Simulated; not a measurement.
# What other settings do to the phonons of Ti2CO2 monolayer

Wanted: the effect of changed and faulty phonon settings on Ti2CO2 monolayer.

Main program and level: unnamed code; DFT PBE, scalar-relativistic, plane waves, PAW.

## (1) Set-up

The cell holds 5 atoms: 1 C, 2 Ti and 2 O. Its edges and angles: a = 3.029 Å, b = 3.029 Å, c = 32.600 Å, α = 90.0°, β = 90.0°, γ = 120.0°. Vacuum lies along c.

## (2) Linear response at the zone centre

The cell comes from relaxations at this level that are not shown. The zone centre comes first: it holds the modes that light can see, as far as symmetry allows. The response to a homogeneous field gives the Born charges and the dielectric tensor.

The input, input.yaml:

```yaml
crystal:
  lattice:
    - [3.0293073563, 0.0, 0.0]
    - [-1.5146536781, 2.6234571264, 0.0]
    - [0.0, 0.0, 32.6]
  atoms:
    - { symbol: C, position: [0.0, 0.0, 0.3067484663] }
    - { symbol: Ti, position: [0.3333333333, 0.6666666667, 0.3468395062] }
    - { symbol: Ti, position: [0.6666666667, 0.3333333333, 0.2666574264] }
    - { symbol: O, position: [0.6666666667, 0.3333333333, 0.3746427594] }
    - { symbol: O, position: [0.3333333333, 0.6666666667, 0.2388541732] }
  periodic: [true, true, false]
kpoints:
  mp_grid: { grid: [18, 18, 1] }
hamiltonian:
  xc: pbe
scf:
  occupations: { method: fixed }
output:
  eigenvalues: true
phonons:
  method: dfpt
  dielectric: true
```

Started as:

```
$ dft run input.yaml --threads 8 --pin off --max-ram 14336MiB --backend cpu --events-out ev --progress --plain --runs-dir out
```

Numbers of over 12 decimals in the logs are rounded to 6 here.

The program printed:

```text
Warning: phonons.dielectric: true without phonons.rigid_motions: the static dielectric tensor ε⁰ will be withheld (ε∞, Z* and the rows of modes are given); for a crystal or a slab, whose only rigid motions are the translations, set phonons.rigid_motions: translations
Warning: crystal.symmetry: narrowed to the stabiliser of the run's FFT grids — unitary ops 12 → 6. A phonons.method: dfpt run fills in the rows of the dynamical matrix that it does not solve by its symmetry operations, which is exact only for operations that map its FFT grids onto themselves: filled in by any other, the frequencies could depend on the order in which like atoms are typed, or, by more than the grids' own error, on where the crystal sits among the grids' points. Excluded: 6 operations. The run can therefore solve more perturbations, solve them on more k-points, or both, and cost more. [rest of the remark cut]
Engine: dft, aarch64-unknown-linux-gnu
Pseudopotentials: kind: paw
Pseudopotential: C, paw, valence charge 4, recommended cutoff 420 eV (normal), C.paw
Pseudopotential: Ti, paw, valence charge 12, recommended cutoff 420 eV (normal), Ti.paw
Pseudopotential: O, paw, valence charge 6, recommended cutoff 420 eV (normal), O.paw
Functional definition: PBE
  parameter kappa = 0.804
  parameter beta = 0.066725
  exchange = pbe_x(kappa = kappa, mu = beta*pi^2/3)
  correlation = pbe_c(beta = beta)
Crystal: 5 atoms, lattice volume = 259.081 Å³
Basis set: ecut = 420 eV, 4993 PW (Γ), exchange–correlation on 48×48×450 points (8 copies of the dense FFT grid, shifted against one another)
Bands: 25, of which v1, the nominal top of the filled ones, is band 20 counted from 1 (19 counted from 0)
Symmetry: 12 space group operations
k-points: 91 of 324 (irreducible under 2 space group operations, time reversal used)
Non-local potential: C, projectors of the file, l = 0: 2, l = 1: 2, l = 2: 1
Non-local potential: Ti, projectors of the file, l = 0: 3, l = 1: 2, l = 2: 3, l = 3: 1
Non-local potential: O, projectors of the file, l = 0: 2, l = 1: 2, l = 2: 1
PAW form: soft (Blöchl's): semilocal exchange-correlation on the pseudo side does not see the compensation charge
PAW one-centre angular grid: C, 110 points (default); XC on 64 Gauss nodes
PAW one-centre angular grid: Ti, 590 points (default); XC on 64 Gauss nodes
PAW one-centre angular grid: O, 110 points (default); XC on 64 Gauss nodes
Initial density: superposition of atomic densities (neutral atoms: chi_scale 0, normalization atom), corrected by the library's trained network
Initial wavefunctions: pseudopotential atomic-orbital guess
Functional: x = pbe(κ = 0.804, μ = 0.219515), c = pbe(β = 0.066725)
SCF iter   1: F=—  HF=-6390.427603 eV  |F-HF|=—  |Δ(HF+E_count)|=         —  Δρ=2.75e-3  dr2=2.92e-2  ethr=1.77e-3  ⟨swp⟩=5.9  Hψ=12028  notcnv=0  defer=237
preconditioner: auto → Resta (q_TF=auto, 1.998 Å⁻¹)  ε∞=2.7  [insulator: Δε(μ)=0.345 eV  Ē_g=8.672 eV  n_scr=20 (ndim 8)  ℏωp=11.3 eV  f_vac=0.775  ε∞_Penn≈2.7  vacuum switching on, ρ_ref=5.5e-3 e/Å³]
SCF iter   2: F=—  HF=-6390.421391 eV  |F-HF|=—  |Δ(HF+E_count)|=   6.21e-3  Δρ=1.86e-3  dr2=9.12e-3  ethr=7.29e-5  ⟨swp⟩=3.5  Hψ=5740  notcnv=0  defer=272
SCF iter   3: F=—  HF=-6390.421233 eV  |F-HF|=—  |Δ(HF+E_count)|=   1.58e-4  Δρ=1.45e-3  dr2=6.82e-3  ethr=2.28e-5  ⟨swp⟩=3.3  Hψ=4545  notcnv=0  defer=272
SCF iter   4: F=—  HF=-6390.421036 eV  |F-HF|=—  |Δ(HF+E_count)|=   1.97e-4  Δρ=2.82e-4  dr2=2.73e-4  ethr=1.70e-5  ⟨swp⟩=2.2  Hψ=3436  notcnv=0  defer=272
SCF iter   5: F=—  HF=-6390.421067 eV  |F-HF|=—  |Δ(HF+E_count)|=   3.05e-5  Δρ=1.88e-4  dr2=1.43e-4  ethr=6.82e-7  ⟨swp⟩=4.1  Hψ=5561  notcnv=0  defer=271
SCF iter   6: F=—  HF=-6390.421040 eV  |F-HF|=—  |Δ(HF+E_count)|=   2.72e-5  Δρ=6.76e-5  dr2=1.75e-5  ethr=3.58e-7  ⟨swp⟩=2.4  Hψ=3269  notcnv=0  defer=265
SCF iter   7: F=—  HF=-6390.421040 eV  |F-HF|=—  |Δ(HF+E_count)|=   4.08e-7  Δρ=2.97e-5  dr2=2.04e-6  ethr=4.38e-8  ⟨swp⟩=3.2  Hψ=3945  notcnv=0  defer=253
SCF iter   8: F=—  HF=-6390.421035 eV  |F-HF|=—  |Δ(HF+E_count)|=   5.30e-6  Δρ=8.50e-6  dr2=2.27e-7  ethr=5.10e-9  ⟨swp⟩=3.7  Hψ=5077  notcnv=0  defer=252
SCF iter   9: F=—  HF=-6390.421035 eV  |F-HF|=—  |Δ(HF+E_count)|=   5.47e-8  Δρ=1.74e-6  dr2=8.30e-9  ethr=5.67e-10  ⟨swp⟩=2.8  Hψ=3800  notcnv=0  defer=248
SCF iter  10: F=—  HF=-6390.421035 eV  |F-HF|=—  |Δ(HF+E_count)|=  5.74e-10  Δρ=1.99e-7  dr2=1.53e-10  ethr=2.07e-11  ⟨swp⟩=3.8  Hψ=5040  notcnv=0  defer=244
SCF iter  11: F=-6390.421035 eV  HF=-6390.421035 eV  |F-HF|=5.00e-11  |Δ(HF+E_count)|=  1.17e-10  Δρ=1.37e-7  dr2=5.74e-11  ethr=1.00e-12  ⟨swp⟩=23.7  Hψ=20392  notcnv=0
SCF 1 converged in 11 iterations: F = -6390.421035 eV  dr2 = 5.74e-11
  greatest PAW one-centre occupation: 0.999 electrons in one spin orbital (limit 2), on the Ti atom at site 2 (counted from 0), in its partial waves of l = 0
DFPT response loops at Γ: preconditioner auto → none (the input reference at scf.mixing.eps_inf says where Resta's filter doesn't serve); β = 0.50; Broyden in place of MSR1
── the response to a field inside a basis, on 20×20×1 k-points: an SCF that follows is theirs, and a resumed run solves both again ──
Bands: 21, of which v1, the nominal top of the filled ones, is band 20 counted from 1 (19 counted from 0)
k-points: 110
Initial density: handed on by an earlier stage of this run
Initial wavefunctions: pseudopotential atomic-orbital guess (no wavefunctions were taken with the density)
Eigensolver: Dense (110 Hₖ)
SCF iter   1: F=—  HF=-6390.411875 eV  |F-HF|=—  |Δ(HF+E_count)|=         —  Δρ=1.69e-4  dr2=1.64e-5  ethr=1.00e-1
preconditioner: auto → Resta (q_TF=auto, 1.998 Å⁻¹)  ε∞=3.2  [insulator: Δε(μ)=0.362 eV  Ē_g=7.629 eV  n_scr=20 (ndim 8)  ℏωp=11.3 eV  f_vac=0.775  ε∞_Penn≈3.2  vacuum switching on, ρ_ref=4.2e-3 e/Å³]
SCF iter   2: F=—  HF=-6390.411877 eV  |F-HF|=—  |Δ(HF+E_count)|=   2.04e-6  Δρ=8.58e-5  dr2=1.36e-5  ethr=4.09e-8
SCF iter   3: F=—  HF=-6390.411878 eV  |F-HF|=—  |Δ(HF+E_count)|=   9.43e-7  Δρ=6.56e-5  dr2=7.54e-6  ethr=3.39e-8
SCF iter   4: F=—  HF=-6390.411877 eV  |F-HF|=—  |Δ(HF+E_count)|=   9.38e-7  Δρ=5.65e-6  dr2=1.16e-7  ethr=1.89e-8
SCF iter   5: F=-6390.411877 eV  HF=-6390.411877 eV  |F-HF|=6.90e-8  |Δ(HF+E_count)|=   6.27e-9  Δρ=4.62e-6  dr2=8.59e-8  ethr=2.91e-10
SCF 1 converged in 5 iterations: F = -6390.411877 eV  dr2 = 8.59e-8
DFPT response loops at Γ: mixed as the last ones told, above
SCF converged after 11 iterations
Free energy (F): -6390.421035 eV
Harris-Foulkes:  -6390.421035 eV  (|F-HF|=5.00e-11)
Internal energy: -6390.421035 eV  (E = F + TS)
E sigma→0 (E₀):  -6390.421035 eV
Fermi energy:    -5.795810 eV
--- Per-component energies (eV) ---
  E_band       = -1034.836771
  E_kinetic    = 984.300784
  E_local      = -116393.267064  (includes V_loc(G=0)·N_el)
  E_nonlocal   = 130.499011
  E_hartree    = 57575.932348
  E_xc         = -393.311141
  E_vxc        = -495.424131  (∫ρ·V_xc dr)
  E_paw        = -2505.960650  (= ΣΔE_a)
  E_vpaw       = -412.815388  (= ΣTr[D̂ρ^β])
  E_aug_tail   = 0.005240  (compensation charges beyond the density's cutoff)
  E_ewald      = 54211.380437
  E_smearing   = -0.000000  (= −TS)
  E_closure    = 0.000000  (closes the sum)
  Σ components = -6390.421035   (vs F -6390.421035, Δ=0.00e0)
--- Band table (eV; the first three rows and the last of 91) ---
  k-point 0: bands = [... 16 lower, -10.2654, -6.9146, -5.7958, -5.7958, -5.1558, -5.1558, -4.3459, -4.3459, ... 1 higher]
  k-point 1: bands = [... 16 lower, -10.1804, -6.8534, -6.1998, -6.0603, -4.9858, -4.8896, -4.4621, -4.3373, ... 1 higher]
  k-point 2: bands = [... 16 lower, -9.9930, -6.9281, -6.7393, -6.4654, -4.9993, -4.5600, -4.3553, -4.2248, ... 1 higher]
  k-point 90: bands = [... 16 lower, -9.8748, -8.6793, -8.4872, -8.2052, -4.8090, -4.1277, -4.0071, -3.5493, ... 1 higher]
--- Phonons (Γ-DFPT): 10 representative perturbations + reference, on 91 of 324 k-points (Σ response iterations 48) ---
  ASR residual: 2.485e-4 → 0.000e0 eV/Å²; symmetrization residual: 6.470e-6 eV/Å²
  The last average, over the group as it would stand without the narrowing to the FFT grids, took up to 1.920e-6 eV/Å² of the zone centre's force constants
  ASR residual per site (eV/Å²): 2.49e-4 9.52e-5 9.51e-5 9.84e-5 9.44e-5
  Γ frequencies (cm⁻¹): 0.00 0.00 0.00 126.76 126.76 226.14 226.14 284.71 405.54 405.54 508.89 508.89 577.24 586.95 748.22
  ε∞ (high-frequency dielectric tensor):
        5.164359    -0.000000     0.000000
       -0.000000     5.164359     0.000000
        0.000000     0.000000     1.166479
  α∞ (the layer's polarisability for a field applied outside it; Å, Gaussian; ε∞ is over the cell's 32.600 Å):
       10.803285    -0.000000     0.000000
       -0.000000    10.803285     0.000000
        0.000000     0.000000     0.431884
  ε⁰ (static dielectric tensor): not given — the deck does not say what the cell's rigid motions are, and on a molecule in a box or a wire the rigid rotations would enter the sum over the modes at Γ. For a crystal or a slab, whose only rigid motions are the translations, set phonons.rigid_motions: translations.
  Born effective charges Z* (e; rows j = field, columns β = displacement):
    site 0:
        -5.76090    0.00000   -0.00000
         0.00000   -5.76090   -0.00000
        -0.00000   -0.00000   -0.23753
    site 1:
         7.00711   -0.00000    0.00000
        -0.00000    7.00711    0.00000
         0.00000    0.00000    0.44649
    site 2:
         7.00711   -0.00000    0.00000
        -0.00000    7.00711    0.00000
         0.00000    0.00000    0.44649
    site 3:
        -4.12665    0.00000   -0.00000
         0.00000   -4.12665   -0.00000
        -0.00000   -0.00000   -0.32773
    site 4:
        -4.12665    0.00000   -0.00000
         0.00000   -4.12665   -0.00000
        -0.00000   -0.00000   -0.32773
  Z* charge neutrality: 2.510e-3 e pre-enforcement
  solved inside a basis spanned on kpoints, on 20×20×1 k-points transformed towards the longest dipole: ε∞ is read to err by 2.5e-2, Z* by 2.7e-2 e (field_mesh: kpoints solves on kpoints); Z* is corrected for what the basis lacks
  optical modes at Γ without the LO–TO term, one row a degenerate level:
      ω (cm⁻¹)  modes    IR ((D/Å)²/amu)
        126.76      2             0.0000
        226.14      2           306.1496
        284.71      1             0.0000
        405.54      2             0.0000
        508.89      2            14.2310
        577.24      1             0.4476
        586.95      1             0.0000
        748.22      1             0.1627
```

The job ended after 2.3 min (8 threads of Arm Neoverse V2, shared host; peak memory 2.9 GiB; 17 min of CPU time).

This run has no spin polarisation, although Ti can carry a moment.

Numbers from this step:

```
gap on the k-mesh                                       : 0.3349 eV
sum-rule residual before enforcement                    : 2.49e-4 eV/Å²
miss of the charge sum rule                             : 0.002510 e
estimated error of the dielectric tensor                : 0.02505
estimated error of the Born charges                     : 0.02708 e
point group                                             : -3m
area per atom                                           : 1.589 Å²
highest optical mode at the zone centre (no LO-TO term) : 748.2 cm⁻¹
lowest optical zone-centre mode                         : 126.8 cm⁻¹
largest Born charge (third of the trace)                : 4.820 e
```

Without the LO-TO term. Patterns of degenerate modes are one choice out of their space. Modes at Γ, with each element's share of the kinetic energy:

```
mode  frequency (cm⁻¹)  symmetry  C %  Ti %  O %
   1               0.0  acoustic    9    69   23
   2               0.0  acoustic    9    69   23
   3               0.0  acoustic    9    69   23
   4             126.8        Eg    0    89   11
   5             126.8        Eg    0    89   11
   6             226.1        Eu   22    31   47
   7             226.1        Eu   22    31   47
   8             284.7       A1g    0    68   32
   9             405.5        Eg    0    11   89
  10             405.5        Eg    0    11   89
  11             508.9        Eu   70     0   30
  12             508.9        Eu   70     0   30
  13             577.2       A2u    1    23   77
  14             587.0       A1g    0    32   68
  15             748.2       A2u   91     9    1
```

Displacements in mode 4 (126.8 cm⁻¹), the largest set to 1:
```
C1   0.00  0.00  0.00
Ti2  0.00  1.00  0.00
Ti3  0.00 -1.00  0.00
O4   0.00  0.60  0.00
O5   0.00 -0.60  0.00
```

Displacements in mode 11 (508.9 cm⁻¹), the largest set to 1:
```
C1   0.05  1.00  0.00
Ti2  0.00  0.01  0.00
Ti3  0.00  0.01  0.00
O4  -0.02 -0.40  0.00
O5  -0.02 -0.40  0.00
```

Before it was imposed, the acoustic sum rule was missed by 2.5e-4 eV/Å² and the charge sum rule by 0.0025 e. Small misses are needed for a sound result but don't prove that mesh and cutoff are converged. The lowest optical mode is real, 127 cm⁻¹.

## (3) Response at finite wavevector

Stability and thermal properties need the whole zone. Linear response on a 4×4×1 q mesh gives force constants as far as a supercell of that size would, and the tensors from the zone-centre run are typed in so that the long-range dipole term is interpolated apart.

input.yaml, the sections that differ from step 2:

```yaml
kpoints:
  mp_grid: { grid: [20, 20, 1] }
phonons:
  method: dfpt
  qmesh: [4, 4, 1]
  temperatures: { t_max: 1000, t_step: 50 }
  qpath:
    path:
      - [0.0, 0.0, 0.0]
      - [0.5, 0.0, 0.0]
      - [0.33333333, 0.33333333, 0.0]
      - [0.0, 0.0, 0.0]
    npoints: 10
  isolated: true
  non_analytic_term:
    high_frequency_dielectric_tensor: [[5.1644, 0.0, 0.0], [0.0, 5.1644, 0.0], [0.0, 0.0, 1.1665]]
    born_effective_charges:
      - { species: C, tensor: [[-5.7609, 0.0, 0.0], [0.0, -5.7609, 0.0], [0.0, 0.0, -0.2375]] }
      - { species: Ti, tensor: [[7.0071, 0.0, 0.0], [0.0, 7.0071, 0.0], [0.0, 0.0, 0.4465]] }
      - { species: Ti, tensor: [[7.0071, 0.0, 0.0], [0.0, 7.0071, 0.0], [0.0, 0.0, 0.4465]] }
      - { species: O, tensor: [[-4.1267, 0.0, 0.0], [0.0, -4.1267, 0.0], [0.0, 0.0, -0.3277]] }
      - { species: O, tensor: [[-4.1267, 0.0, 0.0], [0.0, -4.1267, 0.0], [0.0, 0.0, -0.3277]] }
    source: "zone-centre run at this cell"
# crystal, hamiltonian, scf, output: as in step 2
```

The program printed:

```text
Warning: phonons: the dynamical matrix that this run interpolates holds no multipole term above the dipole-dipole one, and a site of this crystal is no centre of inversion, so its interpolated transverse optical and acoustic branches and sound speeds can stay off near Gamma, and the density of states and the thermodynamics with them. What a run solves at a wave vector of phonons.qpoints, Gamma apart, where the deck admits one, is free of this, and under fd what a larger phonons.supercell samples
[...]
Crystal: 5 atoms, lattice volume = 259.081 Å³
Basis set: ecut = 420 eV, 4993 PW (Γ), exchange–correlation on 48×48×450 points (8 copies of the dense FFT grid, shifted against one another)
Bands: 25, of which v1, the nominal top of the filled ones, is band 20 counted from 1 (19 counted from 0)
Symmetry: 12 space group operations
k-points: 44 of 400 (irreducible under 6 space group operations, time reversal used)
[...]
SCF iter   1: F=—  HF=-6390.427536 eV  |F-HF|=—  |Δ(HF+E_count)|=         —  Δρ=2.76e-3  dr2=2.94e-2  ethr=1.77e-3  ⟨swp⟩=6.0  Hψ=5797  notcnv=0  defer=119
[...]
SCF iter  12: F=-6390.421118 eV  HF=-6390.421118 eV  |F-HF|=4.55e-11  |Δ(HF+E_count)|=  6.18e-11  Δρ=5.16e-8  dr2=6.89e-12  ethr=1.00e-12  ⟨swp⟩=22.9  Hψ=8947  notcnv=0
SCF 1 converged in 12 iterations: F = -6390.421118 eV  dr2 = 6.89e-12
[...]
NSCF: frozen V_eff on 44 k-points
[...]
DFPT response loops at q = (0, 0, 0) (fractional): preconditioner auto → none (the input reference at scf.mixing.eps_inf says where Resta's filter doesn't serve); β = 0.50; Broyden in place of MSR1
[...]
SCF converged after 12 iterations
Free energy (F): -6390.421118 eV
[...]
Internal energy: -6390.421118 eV  (E = F + TS)
E sigma→0 (E₀):  -6390.421118 eV
Fermi energy:    -5.795860 eV
[...]
--- Band table (eV; the first three rows and the last of 44) ---
  k-point 0: bands = [... 16 lower, -10.2654, -6.9147, -5.7959, -5.7959, -5.1558, -5.1558, -4.3458, -4.3458, ... 1 higher]
  k-point 1: bands = [... 16 lower, -10.1952, -6.8638, -6.1376, -6.0211, -5.0015, -4.9284, -4.4576, -4.3397, ... 1 higher]
  k-point 2: bands = [... 16 lower, -10.0340, -6.8064, -6.7243, -6.3857, -4.9791, -4.6063, -4.3912, -4.2682, ... 1 higher]
  k-point 43: bands = [... 16 lower, -9.8792, -8.9310, -8.6206, -8.5567, -4.6663, -4.2231, -4.2191, -3.4362, ... 1 higher]
--- Phonons (Γ-DFPT): 10 representative perturbations + reference (Σ response iterations 51) ---
  ASR residual: 8.946e-5 → 0.000e0 eV/Å²; symmetrization residual: 6.701e-6 eV/Å²
[...]
ASR residual per site (eV/Å²): 4.96e-5 2.54e-5 3.00e-5 8.95e-5 8.85e-5
[...]
--- Phonons (arbitrary-q DFPT): 4 irreducible q on the 4×4×1 mesh ---
  q = [0.0000, 0.0000, 0.0000] (star 1, of the zone-centre solve; hermiticity 5.23e-7, symmetrization 4.99e-11, taken by the last average 9.06e-8): -0.00 0.00 0.00 126.80 126.80 227.32 227.32 284.70 405.58 405.58 508.99 508.99 577.25 586.92 748.22
  q = [0.0000, 0.2500, 0.0000] (star 6, 15 solved perturbations on 210 of 400 k-point pairs; hermiticity 5.32e-7, symmetrization 8.26e-11, taken by the last average 1.04e-7): 125.04 128.10 163.55 232.38 248.19 294.44 308.95 349.31 380.70 467.35 521.53 537.15 551.04 666.07 709.17
[...]
q = [0.2500, 0.2500, 0.0000] (star 6, 10 solved perturbations in 3050 linear systems a pass and spin channel, the states on 400 of 400 k-point pairs; hermiticity 2.88e-7, symmetrization 7.45e-11, taken by the last average 1.64e-7): 133.14 192.61 192.92 274.28 326.25 372.62 397.90 407.17 418.14 426.88 506.33 513.26 583.90 651.69 669.36
  sum rule: each row above includes the acoustic sum rule's correction from the zone centre's row sums; it moved no ω² by more than (1.23 cm⁻¹)²
  mesh force constants: q→R imaginary residual 2.68e-18; ASR residual 8.946e-5 → 0.000e0 eV/Å²; symmetrization residual 1.776e-14 eV/Å²
  interpolated dispersion: 31 rows × 15 modes
  density of states and harmonic sums: on the 24×24×1 q-mesh, interpolated from the force constants of a 4×4×1 supercell (with the dipole–dipole term of supplied tensors)
  largest difference from the sums on the solved wave vectors: F 3.54e-2 eV, S 5.14e-5 and C_V 1.54e-5 eV/K
  zero-point energy: 0.362383 eV/cell   skipped modes (ω ≤ 0): 3   left out of the sums: 3.47e-4 of the cell's modes: C_V's classical limit lies that fraction below 3 k_B per atom; for a crystal, a wire or a layer, F and S can be off by more, and a phonons.interpolated_qmesh denser along its periods is the remedy for the sampling
```

Elapsed: 14 min, on 8 threads; peak memory 5.3 GiB; 1.8 h of CPU time.

Numbers from this step:

```yaml
gap_on_the_k_mesh: 0.3350 eV
sum_rule_residual_before_enforcement: 8.95e-5 eV/Å²
lowest_frequency_on_the_path: 0 cm⁻¹
highest_frequency_on_the_path_or_at_a_solved_wavevector: 748.2 cm⁻¹
mean_frequency: 388.5 cm⁻¹
lowest_mode_on_the_q_mesh_acoustic_modes_at_gamma_apart: 125.0 cm⁻¹
zero_point_energy_per_atom: 72.48 meV
heat_capacity_at_300_k: 18.42 J/(mol atoms K)
vibrational_entropy_at_300_k: 16.27 J/(mol atoms K)
```

Frequencies (cm⁻¹) solved at each irreducible wavevector; negative means imaginary. Frequencies by wavevector, by row:

```
q in reciprocal lattice units  star  mode 1  mode 2  mode 3  mode 4  mode 13  mode 14  mode 15
                        0 0 0     1       0       0       0   126.8    577.2    586.9    748.2
                     0 0.25 0     6     125   128.1   163.6   232.4      551    666.1    709.2
                     0 -0.5 0     3   157.8   159.7   178.1   180.6    547.6    624.2    702.8
                  0.25 0.25 0     6   133.1   192.6   192.9   274.3    583.9    651.7    669.4
```

Symmetry leaves 4 wavevectors to solve. The lowest mode among them, the acoustic zeros apart, lies at q = (0, 0.25, 0) and is real, 125 cm⁻¹.

[end of part 1 of 2]

[Logs are printed without paths, hosts, clocks, repeated set-up lines and the standing remarks that a program may print on its own settings, such as how far it seeks lower states.]

[Hosts, paths, dates, database ids (printed as entryN), source tags and the programs' standing remarks are cut or masked in the printed files.]
